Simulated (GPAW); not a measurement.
## 1T-MnCl2 monolayer: dipole along the normal against field, fitted and tested on a withheld row

System: 1T-MnCl2 monolayer, 2 Cl and 1 Mn in the cell. Cell as run: a = 3.713, b = 3.713, c = 16.776 Å, angles 90.0, 90.0, 120.0°, 3 atoms. From the study “1T-MnCl2 monolayer in an electric field”.

Method: GPAW, PAW setups; layer in a repeated cell with vacuum, relaxation of atoms and in-plane cell; induced dipole against applied field (GPAW 26.7.0). Settings shared by all rows: cutoff 400 eV. The levels nearest the Fermi level on the mesh lie 1.81 eV apart, so the slab is gapped there: the smearing puts the Fermi level inside the gap, and from either face the ionisation energy is the work function plus 0.90 eV. Both are Kohn-Sham levels on the mesh, and semilocal gaps are too small, so the affinity tends to come out too large and the ionisation energy too small. One magnetic start was tried; another order may lie lower. The layer's cell and atoms come from the relaxation; spin-orbit coupling and temperature are left out.

The table, with one value held back:

```csv
field (V/Å),dipole along the normal (e·Å)
-0.2,-0.0522
-0.1,-0.0261
-0.05,?
0,-0.0002
0.05,0.0131
0.1,0.0261
0.2,0.0522
0.3,0.0783
```

**Question.** What dipole along the normal should the row at field = -0.05 V/Å hold? Fit a suitable law to the other rows.

**Law.** In a weak field the induced dipole is proportional to the field, so the points should lie on a straight line whose intercept is the permanent dipole. In symbols, p = c0 + c1 F, with dipole along the normal in e·Å.

**Fit.** Least squares on 7 rows: the means are 0.05 for F and 0.0130286 for the value; the sums about the means are Sxx = 0.175 and Sxy = 0.045685. So c1 = Sxy/Sxx = 0.261057 and c0 = 0.0130286 − c1 × 0.05 = -2.4286e-5.

```csv
field (V/Å),computed,fit,computed − fit
-0.2,-0.0522,-0.05224,0.00004
-0.1,-0.0261,-0.02613,0.00003
0,-0.0002,-0.00002,-0.00018
0.05,0.0131,0.01303,0.00007
0.1,0.0261,0.02608,0.00002
0.2,0.0522,0.05219,0.00001
0.3,0.0783,0.07829,0.00001
```

The slope, 0.261 e Å²/V, is the response of the cell; times 14.40 eV Å it is a polarisability volume α of 3.76 Å³. Over the cell's area of 11.94 Å², 4πα/A = 3.96 Å, which in a slab model is d (1 − 1/ε).

**Prediction.** At field = -0.05 V/Å the law predicts -0.01308 e·Å. The computed value is -0.0131 e·Å, within one unit of its last digit of the prediction. The row lies between fitted rows, so this is an interpolation. The miss is of the size of the rounding of the printed values.

Wall times in the study that this comes from, which may hold more runs than are used here (GPAW, whole script, PBE, spin-polarised, MnCl2, 3 atoms, k-mesh 9×9, cutoff 400 eV): 8 runs, 59 s to 4.1 min each, on 1 thread of Arm Neoverse V1, shared host.

[Logs are printed without paths, hosts, clocks, repeated set-up lines and the standing remarks that a program may print on its own settings, such as how far it seeks lower states.]

[Hosts, paths, dates, database ids (printed as entryN), source tags and the programs' standing remarks are cut or masked in the printed files.]
